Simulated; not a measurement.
# SiO2 (P4_2/mnm): Si_i (4-fold void), q = +1, part 2 of 2

One charge state (+1) of a self-interstitial in SiO2 (P4_2/mnm), run in a cell of 96 host atoms with 1 Si put in.

Plane-wave PAW DFT, r2SCAN; relaxation and single points of a defect supercell at fixed charge in a uniform background.

So far. Step 2 (Relaxation, r2SCAN): Among the atoms that came to bonding distance: O31–Si97 1.72 Å (from 2.51).

## Step 3: Single point on the relaxed structure

Level of this step: plane-wave PAW DFT, r2SCAN; single point of a charged defect supercell on the structure relaxed with r2SCAN; PAW set soft_1.

The relaxed structure is kept and the sampling changed to a 2×2×2 shifted mesh. This run also reports how far each state near the gap is spread, and the spin density at the nuclei.

The sampling is now a 2×2×2 shifted mesh.

qp1_M1.point/input.yaml

```yaml
crystal:
  checkpoint: "../qp1_M1.relax.run"
  host: checkpoint
total_charge: 1
basis:
  ecutwfc: 500
  xc_grid: 2
hamiltonian:
  xc: r2scan
  pseudopotentials: { kind: paw, paw: { folder: soft_1 } }
kpoints:
  mp_grid: { grid: [2, 2, 2], shift: [0.5, 0.5, 0.5] }
magnetization:
  spin_polarized: true
  initial_magnetization: 1
  spin_locking: { lock_magnetization: hard }
scf:
  occupations: { method: fermi_dirac, width: 0.01 }
  max_iter: 80
output:
  forces: true
  eigenvalues: true
  charged_corrections:
    epsilon: [3.41, 3.41, 3.58]
    static_epsilon: [11.6, 11.6, 9.01]
    defect_position: [0.6875, 0.4375, 0.5625]
  eigenstates: { localisation: true }
  populations: true
  efg: {}
  band_densities: [{ bands: [v1, v1] }, { bands: [c1, c1] }]
  write_density: true
  write_potential: true
  volumetric_format: npy
  elf: true
checkpoint:
  read: "../qp1_M1.relax.run"
  write: "../qp1_M1.point.run"
  compress: false
  write_wavefunctions: false
  write_every: 100000
```

Started as:

```console
dft run input.yaml --threads 8 --pin off --max-ram 22609MiB --backend cpu --events-out ev --progress --plain --runs-dir out
```

Numbers of over 12 decimals in the logs are rounded to 6 here.

The program printed:

```text
[...]
crystal.checkpoint: the structure is that of <dir>, a `relax` run, at its step 29: its result, under r2scan at a charge of 1 e; 97 atoms read, 0 with a starting moment; crystal.structure_sha256 for this input is
[...]
Crystal: 97 atoms, lattice volume = 747.688 Å³
Basis set: ecut = 500 eV, 18959 PW (Γ), exchange–correlation on 150×150×180 points (8 copies of the dense FFT grid, shifted against one another)
Bands: 355, of which v1, the nominal top of the filled ones, is band 258 counted from 1 (257 counted from 0)
Symmetry: 1 space group operations
[...]
k-points: 4 of 8 (time reversal used)
[...]
Stability of the state it starts from, as read at its close in the collinear treatment: not read, because the mixer in use, unlike msr1, does not test its closes by its own steps (another_mixer); its run was given moments
Starting moments: Σ|m| = 1 μB on 97 of 97 sites; this step starts from the density that it was given
[...]
SCF iter   7: F=-57590.647838 eV  HF=-57590.647838 eV  |F-HF|=9.12e-9  |Δ(HF+E_count)|=   1.57e-7  Δρ=1.92e-6 (↑1.92e-6 ↓1.88e-6)  dr2=6.25e-8  dr2_τ=1.05e-9  dr2_m=8.15e-10  M=1.000 μB ∫|m|=1.092 μB  ethr=1.94e-11  ⟨swp⟩=16.4  Hψ=24144  notcnv=0
SCF 1 converged in 7 iterations: F = -57590.647838 eV  dr2 = 6.25e-8
[...]
this state was not tested for a lower state beside it, because the mixer in use, unlike msr1, does not test its closes by its own steps (another_mixer; see scf.mixing.algorithm and scf.lower_state_search)
SCF converged after 7 iterations
Magnetization: 1.0000 μB (258.0000 up, 257.0000 down)
Absolute magnetization: 1.0951 μB (∫|ρ↑−ρ↓|, with the PAW one-centre terms)
[...]
Per-site moments (μB) at R_I (Å): [(-6.960200677701928e-6, 0.719493), (2.34855943375718e-6, 0.706632), (6.099387993071459e-5, 0.714054), [... 94 left out ...]
Free energy (F): -57590.647838 eV
[...]
Internal energy: -57590.647838 eV  (E = F + TS)
E sigma→0 (E₀):  -57590.647838 eV
Fermi energy:    16.079303 (↑ 16.166982, ↓ 14.750306) eV
[...]
--- Forces (eV/Å), atoms counted from 1 ---
  atom   1  Si    -0.00298213     0.00370209    -0.00355580
  atom   2  Si     0.00639552    -0.01011545    -0.00815366
  [... 21 atoms left out ...]
  atom  24  O     -0.02990908     0.02445948    -0.00921183
  [... 37 atoms left out ...]
  atom  62  Si    -0.00608038    -0.02219396     0.01266076
  [... 5 atoms left out ...]
  atom  68  O      0.00320832     0.02515240    -0.03919185
  [... 1 atom left out ...]
  atom  70  O      0.03307252     0.00546654     0.00032206
  [... 7 atoms left out ...]
  atom  78  O     -0.01921680    -0.02406839     0.00391015
  [... 4 atoms left out ...]
  atom  83  O     -0.01981719    -0.00927601     0.00476144
  [... 1 atom left out ...]
  atom  85  Si    -0.01036221     0.01876252     0.01287809
  [... 1 atom left out ...]
  atom  87  Si    -0.01137233     0.00470322    -0.00101923
  [... 1 atom left out ...]
  atom  89  O     -0.01525848    -0.01671758    -0.00908469
  [... 7 atoms left out ...]
  atom  97  Si     0.00521039    -0.01524710    -0.00799709
  max |Σ_I F_I| component: 3.65e-3 eV/Å
--- PAW observables at the nuclei: V_zz in 10²¹ V/m², potentials from the cell's mean, atoms counted from 1 ---
  [... 46 lines on atoms farther from the defect left out ...]
  atom  24  O  V_zz =   -11.473339   η = 0.1273   by run symmetry: allowed
            electrostatic potential = -626.703045 V   contact ρ = 2152.631294 e/Å³   contact ρ_s (e/Å³): all electrons -0.000874, valence -0.000812
  [... 74 lines on atoms farther from the defect left out ...]
  atom  62  Si V_zz =    +1.338673   η = 0.8912   by run symmetry: allowed
[...]
atom  68  O  V_zz =    +9.161123   η = 0.8719   by run symmetry: allowed
[...]
atom  70  O  V_zz =   -11.198252   η = 0.0599   by run symmetry: allowed
[...]
atom  78  O  V_zz =   -10.889140   η = 0.1796   by run symmetry: allowed
[...]
atom  83  O  V_zz =    -9.027543   η = 0.4029   by run symmetry: allowed
[...]
atom  85  Si V_zz =    -2.402250   η = 0.7347   by run symmetry: allowed
[...]
atom  87  Si V_zz =    +1.308846   η = 0.6107   by run symmetry: allowed
[...]
atom  89  O  V_zz =   -10.895379   η = 0.1793   by run symmetry: allowed
[...]
atom  97  Si V_zz =   -16.250161   η = 0.1611   by run symmetry: allowed
[...]
F Makov-Payne    = n/a  (the rows are of the electrons' constant alone; dft place-levels tells what screens the charge)
[...]
--- Band table (eV; the first three rows and the last of 8) ---
[...]
[... further k-points left out ...]
--- Löwdin populations: 97 sites ---
  site symbol       q [e]    m [muB]
     0     Si      2.3337     0.0000
     1     Si      2.3265     0.0000
  [... 21 atoms left out ...]
    23      O      6.7385     0.0002
  [... 37 atoms left out ...]
    61     Si      2.3482     0.0035
  [... 5 atoms left out ...]
    67      O      6.7317     0.0664
  [... 1 atom left out ...]
    69      O      6.7034     0.1051
  [... 7 atoms left out ...]
    77      O      6.7340     0.0023
  [... 4 atoms left out ...]
    82      O      6.7172     0.0269
  [... 1 atom left out ...]
    84     Si      2.3281     0.0005
  [... 1 atom left out ...]
    86     Si      2.3443    -0.0017
  [... 1 atom left out ...]
    88      O      6.7341     0.0022
  [... 7 atoms left out ...]
    96     Si      3.0686     0.6153
  spilling = 0.012162 (of n_electrons = 515.000000)
--- Band densities, each state counted as filled ---
  window                                       electrons  max residual (eV)  cut levels
  bands: [v1, v1]                    1.000000 + 1.000000             1.5e-4           0
  bands: [c1, c1]                    1.000000 + 1.000000             1.5e-4           0
```

The job ended after 3.6 min (8 threads of Arm Neoverse V2, shared host; peak memory 11 GiB).

In the SCF lines HF is the Harris–Foulkes energy and dr2 the Hartree energy of the density residual, in eV; the loop may stop once dr2 is under the threshold and the program's other checks hold. Hψ counts applications of the Hamiltonian.

Under r2SCAN at a 2×2×2 shifted mesh the largest force component on this structure is 0.04 eV/Å.

From eigenstates.tsv, first k-point; energies on the run's zero. The participation number counts the atoms that a state is spread over, of 97; bands count from 0.

| spin | band | energy (eV) | occupation | participation | largest share on | share |
| --- | --- | --- | --- | --- | --- | --- |
| down | 251 | 9.380 | 1.00 | 41.4 | O33 | 0.07 |
| down | 252 | 9.455 | 1.00 | 44.2 | O30 | 0.05 |
| down | 253 | 9.507 | 1.00 | 49.2 | O90 | 0.04 |
| down | 254 | 9.678 | 1.00 | 53.8 | O69 | 0.05 |
| down | 255 | 10.194 | 1.00 | 60.3 | O55 | 0.02 |
| down | 256 | 12.358 | 1.00 | 6.4 | Si52 | 0.25 |
| down | 257 | 17.112 | 0.00 | 46.9 | Si97 | 0.08 |
| down | 258 | 17.699 | 0.00 | 11.5 | Si97 | 0.26 |
| down | 259 | 18.221 | 0.00 | 35.9 | Si52 | 0.11 |
| down | 260 | 18.451 | 0.00 | 50.8 | Si50 | 0.05 |
| down | 261 | 18.487 | 0.00 | 60.0 | Si25 | 0.04 |
| up | 252 | 9.444 | 1.00 | 44.6 | O30 | 0.05 |
| up | 253 | 9.499 | 1.00 | 48.8 | O90 | 0.04 |
| up | 254 | 9.666 | 1.00 | 54.3 | O69 | 0.04 |
| up | 255 | 10.182 | 1.00 | 60.0 | O55 | 0.02 |
| up | 256 | 12.305 | 1.00 | 6.4 | Si97 | 0.25 |
| up | 257 | 15.024 | 1.00 | 4.5 | Si97 | 0.41 |
| up | 258 | 17.287 | 0.00 | 81.8 | Si3 | 0.03 |
| up | 259 | 18.205 | 0.00 | 32.6 | Si52 | 0.12 |
| up | 260 | 18.366 | 0.00 | 36.4 | Si97 | 0.10 |
| up | 261 | 18.429 | 0.00 | 47.0 | Si97 | 0.05 |
| up | 262 | 18.501 | 0.00 | 44.8 | Si97 | 0.08 |

Under r2SCAN at the first k-point of a 2×2×2 shifted mesh, the highest filled state is spin up, spread over 4 of 97 atoms, and the lowest empty one, 2.09 eV above it, is spin down, spread over 47 of 97 atoms.

Valence electrons by atom (Löwdin), nearest atoms first, with the excess over far atoms of the same element, which can also hold differences between inequivalent host sites (the log counts sites from 0):

```
atom  distance from the centre (Å)  electrons  excess
Si97                          1.30      3.069   0.737
 O89                          1.64      6.734   0.004
 O83                          1.72      6.717  -0.013
 O68                          1.73      6.732   0.002
 O70                          1.90      6.703  -0.026
Si87                          2.24      2.344   0.013
Si62                          2.26      2.348   0.017
Si85                          2.26      2.328  -0.004
```

The largest moments in the atoms' spheres: Si97 0.13, O70 0.12, O31 0.07, O68 0.06, O83 0.03, O72 0.01 μB.

Isotropic hyperfine couplings from the contact spin densities (Fermi contact term with core polarisation, no dipolar part), the largest:

```csv
atom,isotope,distance from the centre (Å),contact spin density (e/Å³),A (MHz)
Si97,29Si,1.30,10.4,-1376.0
O31,17O,2.68,1.84,-164.9
O68,17O,1.73,1.80,-161.8
O70,17O,1.90,1.52,-136.6
Si27,29Si,3.98,0.536,-70.6
Si63,29Si,2.94,0.530,-69.9
O83,17O,1.72,0.456,-41.0
O72,17O,3.05,0.293,-26.3
Si37,29Si,2.95,-0.106,14.0
Si62,29Si,2.26,-0.105,13.9
```

Spin density in the bc plane at fractional x = 0.687, through the centre, with atoms of Si and O within 0.45 Å of it.

Values in units of 1e-2 e/Å³, 13 rows by 16 columns, each cell a mean:
```
 0.0  0.0  0.0  0.0  0.0  0.0  0.0  0.0  0.1  0.0  0.0  0.0  0.0  0.0  0.0  0.0
 0.0  0.0  0.0  0.0  0.0  0.0  0.0  0.0  0.1  0.0  0.0  0.0  0.0  0.0  0.0  0.0
 0.0  0.0  0.0  0.0  0.0 -0.1  0.2  0.5  0.2  0.0  0.0  0.0  0.0  0.0  0.0  0.0
 0.2  0.9  0.8  0.2 -0.1 -0.3 -0.1  0.6  0.8  0.3  0.0  0.0  0.0  0.0  0.0  0.0
 0.0  1.0  2.9  2.4  4.8  0.3  1.2  0.4 -0.1 -0.1  0.0  0.0  0.0  0.0  0.0  0.0
 0.0  0.0  0.3  0.1  1.1  0.1  4.2  5.2  1.2 -0.1  0.0  0.0  0.0  0.0  0.0  0.0
 0.0  0.0  0.0  0.0  0.0  0.0  0.3  1.9  1.6  0.4  0.0  0.0  0.0  0.0  0.0  0.0
 0.0  0.0  0.0  0.1  0.0  0.0  0.0  0.4  4.3  1.5  0.0  0.0  0.0  0.1  0.0  0.0
 0.0  0.0  0.0  0.0  0.0  0.0  0.0  0.0  1.6  2.0  0.1  0.0  0.0  0.0  0.0  0.0
 0.0  0.0  0.0  0.0  0.0  0.0  0.0  0.0  0.1  0.4  0.3  0.1  0.0  0.0  0.0  0.0
 0.0  0.0  0.0  0.0  0.0  0.0  0.0  0.0  0.0  0.0  0.0  0.0  0.0  0.0  0.0  0.0
 0.0  0.0  0.0  0.0  0.0  0.0  0.0  0.0  0.0  0.0  0.0  0.0  0.0  0.0  0.0  0.0
 0.0  0.0  0.0  0.0  0.0  0.0  0.0  0.0  0.0  0.0  0.0  0.0  0.0  0.0  0.0  0.0
```
Columns run along b (9.9 Å), rows up along c (11.8 Å). Atoms in or near the plane, at fractional coordinates: Si at (0.25, 0.25), O at (0.23, 0.41), O at (0.03, 0.37), Si at (0.25, 0.76), O at (0.23, 0.63), O at (0.03, 0.88), Si at (0.76, 0.25), O at (0.54, 0.37), O at (0.53, 0.88).

Valence density in the bc plane at fractional x = 0.687, through the centre, with atoms of Si and O within 0.45 Å of it. It is the smooth field of the valence electrons, not physical close to the nuclei.

Values in e/Å³, 13 rows by 16 columns, each cell a mean:
```
2.0 0.4 0.4 1.9 1.6 0.3 0.3 1.3 1.7 0.3 0.4 1.9 1.7 0.3 0.3 1.5
3.9 2.1 0.4 0.5 1.0 0.4 0.1 0.9 4.0 2.1 0.4 0.5 1.1 0.5 0.1 0.9
0.2 0.5 0.4 0.3 0.3 0.2 0.2 0.1 0.3 0.6 0.4 0.3 0.3 0.2 0.1 0.1
0.2 0.2 0.8 1.2 0.5 0.3 0.5 0.9 0.4 0.2 0.3 0.5 0.4 0.3 0.5 0.5
0.7 0.4 1.1 4.0 2.7 0.4 0.2 0.6 0.8 0.4 0.6 1.9 1.9 0.4 0.2 0.7
0.2 0.3 0.4 0.6 1.0 0.5 0.2 0.1 0.2 0.3 0.4 0.7 1.2 0.6 0.1 0.1
0.2 0.2 1.1 1.7 0.5 0.1 0.2 0.4 0.3 0.2 0.6 1.4 0.7 0.2 0.2 0.4
3.8 1.0 0.6 2.7 2.0 0.3 0.1 1.2 4.2 1.8 0.3 1.2 1.8 0.5 0.3 1.9
2.2 1.8 0.5 0.4 0.6 0.2 0.1 0.2 2.1 2.9 0.9 0.3 0.4 0.3 0.1 0.3
0.1 0.2 0.3 0.3 0.3 0.3 0.3 0.2 0.1 0.2 0.3 0.3 0.3 0.3 0.3 0.2
0.6 0.2 0.5 1.2 0.8 0.3 0.5 0.9 0.6 0.2 0.5 1.2 0.8 0.3 0.5 0.9
0.5 0.4 0.4 1.3 1.8 0.5 0.1 0.3 0.5 0.4 0.4 1.5 2.0 0.5 0.1 0.3
0.1 0.2 0.6 0.7 0.4 0.3 0.1 0.1 0.1 0.2 0.5 0.7 0.4 0.3 0.1 0.1
```
Columns run along b (9.9 Å), rows up along c (11.8 Å). Atoms in or near the plane, at fractional coordinates: Si at (0.25, 0.25), O at (0.23, 0.41), O at (0.03, 0.37), Si at (0.25, 0.76), O at (0.23, 0.63), O at (0.03, 0.88), Si at (0.76, 0.25), O at (0.54, 0.37), O at (0.53, 0.88).

Electrostatic potential energy in the bc plane at fractional x = 0.687, through the centre, with atoms of Si and O within 0.45 Å of it. With pseudopotentials it is smooth inside the atoms' cores, unlike the true potential.

Ten even steps from '_' (-26 eV) to '@' (16 eV), each cell a mean:
```
##@@@@@@%%==::++%%@@@@@@%%##%%@@@@@@%%++::++%%@@@@@@%%**
__--##@@%%##--::**@@@@@@##....==%%@@@@##--::++@@@@@@##..
____::####******##@@@@@@@@++____::########****@@@@@@@@++
##==--**++..::==##@@@@@@@@@@**----**++----++%%@@@@@@@@@@
@@@@@@%%**..____::##@@@@@@@@@@@@%%%%**..____--##@@@@@@@@
@@@@@@@@%%++::____==%%@@@@@@@@@@@@@@%%++..____++%%@@@@@@
@@@@@@@@##****++==++##%%####%%%%@@@@@@%%**==--++##%%%%@@
####**##++__..==##%%%%%%##****##**##%%**++**##%%%%%%####
##++::::==::____++@@@@@@@@%%##++::..--++::..++@@@@@@@@%%
%%**::____--==--++%%@@@@@@@@%%##::____::==--==%%@@@@@@@@
@@%%**--..::**%%%%%%%%%%%%@@@@%%##--....++##%%@@@@@@@@@@
@@@@@@%%**++##%%%%%%%%%%%%%%@@@@@@%%**++**##%%@@@@@@@@@@
@@@@@@@@++..::**@@@@@@%%%%##%%@@@@@@%%++--++%%@@@@@@%%%%
::++%%@@##::__::##@@@@@@%%--..--##@@@@##--::**@@@@@@**..
____--######====**@@@@@@@@++____..**%%####**##@@@@@@%%--
++..::**++----**%%@@@@@@@@@@**..__--**----++%%@@@@@@@@@@
@@@@%%##==______==%%@@@@@@@@@@@@####**..____--##@@@@@@@@
@@@@@@@@##--______++%%@@@@@@@@@@@@@@%%++..____--##@@@@@@
@@%%%%@@%%##++::..==##%%%%%%@@@@@@@@@@%%**==::--##%%%%%%
##****##%%**++****##%%%%##**####**##%%**++######%%%%##**
##==....==++::::**@@@@@@@@%%##++::..==++::::**@@@@@@@@##
%%**::____--++==++@@@@@@@@@@%%**::____--==--++@@@@@@@@@@
@@%%**--....++##%%@@@@@@@@@@@@%%##--....++##%%@@@@@@@@@@
@@@@@@%%**++**##%%@@@@@@@@@@@@@@@@%%**++**##%%@@@@@@@@@@
```
Columns run along b (9.9 Å; values clipped at the 3rd and 97th percentile), rows up along c (11.8 Å). Atoms in or near the plane, at fractional coordinates: Si at (0.25, 0.25), O at (0.23, 0.41), O at (0.03, 0.37), Si at (0.25, 0.76), O at (0.23, 0.63), O at (0.03, 0.88), Si at (0.76, 0.25), O at (0.54, 0.37), O at (0.53, 0.88).

## Step 4: Results

```yaml
charge: +1
total_moment: 1.00 μB, locked in the input
energy_gained_in_the_first_finished_relaxation_of_this_state_as_set_up: 15.36 eV, from the start as set up
largest_displacement_from_the_places_given_at_the_start: 1.30 Å
neighbours_of_si97: O 1.70, O 1.72, O 1.72, Si 2.08, O 2.46, Si 2.63, Si 2.64, O 2.67 Å
highest_filled_state_at_the_first_k_point: spin up, spread over 4 of 97 atoms
lowest_empty_state_at_the_first_k_point: 2.09 eV above it, spin down, spread over 47 of 97 atoms
largest_contact_hyperfine_coupling: -1376 MHz (29Si, Si97)
```

**Reading.** At charge +1 the cell relaxes by 15.36 eV from its start (a figure that depends in part on that start) in its first finished relaxation; after the last one (r2SCAN) atoms stand up to 1.30 Å from the places given at the start; at the first k-point the highest filled state is spread over 4 of 97 atoms and the lowest empty one lies 2.09 eV above it. The energy fell by 15.361 eV from the randomly displaced start; against the sites as typed, Si97 ends farthest off, by 1.30 Å, once the mean shift is taken out. Si97 ends 1.30 Å from where it was put, so the defect's name tells the start alone. What this leaves open: r2SCAN makes the gap too small and tends to spread out bound carriers.

[Logs are printed without paths, hosts, clocks, repeated set-up lines and the standing remarks that a program may print on its own settings, such as how far it seeks lower states.]

[Hosts, paths, dates, database ids (printed as entryN), source tags and the programs' standing remarks are cut or masked in the printed files.]

[A defect's name tells the site on which it was built; relaxed atoms can leave that site.]

[For some hosts the program warned that the k-mesh of the response run may be too coarse for force constants and the static dielectric constant; such warnings are not shown here.]
